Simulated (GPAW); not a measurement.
# Calculated records

### STM contrast on Ta2NOS MXene monolayer

The cell holds 5 atoms: 1 S, 2 Ta, 1 N and 1 O. Cell: a = 3.189 Å, b = 3.189 Å, c = 23.057 Å, α = 90.0°, β = 90.0°, γ = 120.0°. Vacuum lies along c.

```xyz
5
Lattice="3.1887 0.0000 0.0000 -1.5944 2.7615 0.0000 0.0000 0.0000 23.0570" Properties=species:S:1:pos:R:3
S     0.0000    1.8410    9.0000
Ta    1.5944    0.9205   10.6316
N     0.0000    0.0000   11.8833
Ta    0.0000    1.8410   13.0010
O     1.5944    0.9205   14.0570
```

* method: GPAW, PAW setups; slab in vacuum (and 1 further level or step)
* program: GPAW 26.7.0
* settings of one run: mode pw, cutoff 500 eV, PBE, k mesh (12, 12), fermi-dirac smearing, smearing width 0.05 eV, nbands 160, dipole on, probe 6.8 Å, height 4 Å, vac 9 Å, STM (-1, 1) V
* cost: 2 runs, 31 min in all on 1 thread of Arm Neoverse V1, shared host (the runs of this entry)
* notes: The images are of Tersoff-Hamann type: an s-wave tip, no tip-sample forces, heights closer than in a microscope. The cell holds an odd number of electrons, so without spin polarisation it must come out metallic and without a moment, whatever its true state. The layer’s cell and atoms come from the relaxation; spin-orbit coupling and temperature are left out.
* work function, upper and lower face: 5.035 and 5.042 eV
* dipole along the normal: 3.7e-5 e Å, near the numerical noise
* corrugation at -1 V: 0.285 Å as printed, 0.039 Å or less without short-wave noise
* corrugation at 1 V: 0.167 Å as printed, 0.081 Å or less without short-wave noise

At -1 V and 1 V GPAW's map carries short-wave noise, which can't be real at this height: without waves under 1.5 Å it spans 0.039 Å against 0.29 Å printed and 0.081 Å against 0.17 Å printed. The reading below uses the filtered value, which may still be too high. The corrugation at constant current is largest at 1 V, where the tip height varies by 0.081 Å over the cell. Negative sample bias images filled states, positive bias empty ones.

[Logs are printed without paths, hosts, clocks, repeated set-up lines and the standing remarks that a program may print on its own settings, such as how far it seeks lower states.]

[Hosts, paths, dates, database ids (printed as entryN), source tags and the programs' standing remarks are cut or masked in the printed files.]
